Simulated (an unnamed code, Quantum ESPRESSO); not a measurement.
Records of electronic-structure calculations.

## Evanescent states of LiBr, rock salt type, lattice constant set to 5.51 Å

The structure is cubic, space group Fm-3m (No. 225). The conventional cell has a = 5.510 Å, b = 5.510 Å, c = 5.510 Å, α = 90.00°, β = 90.00°, γ = 90.00°. Li has 6 Br at 2.75 Å nearest. Br has 6 Li at 2.75 Å nearest. Farther neighbours and most contacts between anions are not listed.

```yaml
method: plane-wave DFT, PBE, GBRV ultrasoft pseudopotentials (and 2 further levels or steps)
program: Quantum ESPRESSO 7.5 and the unnamed code
settings_of_one_run: cutoff 40 Ry, fixed occupations, nbnd 14, SCF threshold 1.00e-9 Ry, gbrv-pbe-1.5 potentials, 6×6×6 k-mesh
notes: The structure was built from a prototype and need not be the compound’s stable phase. A semilocal gap is too small, often by a third to a half and by more in narrow-gap crystals, so real barriers decay faster. Spin-orbit coupling is left out; depending on the atoms that carry the levels of interest, it can split and shift them by tens to hundreds of meV.
gap_on_the_scf_mesh: 4.91 eV
smallest_kappa_at_mid_gap_among_the_four_k_points_at_the_zone_centre: 0.365 Å⁻¹
peak_of_the_smallest_kappa_in_the_stop_band_at_the_zone_centre: 0.367 Å⁻¹
peak_of_the_smallest_kappa_in_the_stop_band_at_1_over_2_0: 0.385 Å⁻¹
peak_of_the_smallest_kappa_in_the_stop_band_at_1_over_2_1_over_2: 0.522 Å⁻¹
peak_of_the_smallest_kappa_in_the_stop_band_at_1_over_4_0: 0.438 Å⁻¹
energy_of_the_peak_at_the_zone_centre_over_the_highest_filled_level: 2.07 eV
peak_at_the_zone_centre_by_dft: 0.367 Å⁻¹
```

With a gap of 4.91 eV on the mesh, the smallest κ at mid-gap among the four k points, at the zone centre is 0.365 Å⁻¹ (PBE, GBRV ultrasoft). For a barrier with the Fermi level at mid-gap the slowest state found, at the zone centre, loses a factor of ten in probability every 3.2 Å or so.

Measured cost of this study's runs, whether or not they are used above (PBE, LiBr, 4 atoms), on shared hosts:

| program | run | k-mesh | cutoff | hardware | wall time |
| --- | --- | --- | --- | --- | --- |
| unnamed code | SCF and transmission | 6×6×6 | 420 eV | 2 threads of Arm Neoverse V1 | 24 s |

Each time is that of one step. Some steps read the files of earlier runs, which need not all be listed here.

[Logs are printed without paths, hosts, clocks, repeated set-up lines and the standing remarks that a program may print on its own settings, such as how far it seeks lower states.]

[Hosts, paths, dates, database ids (printed as entryN), source tags and the programs' standing remarks are cut or masked in the printed files.]

[Maps of the electrostatic potential energy from the unnamed code leave out the sawtooth potential of an applied field or a dipole correction, so their vacuum need not be flat; planar profiles and work functions include it.]
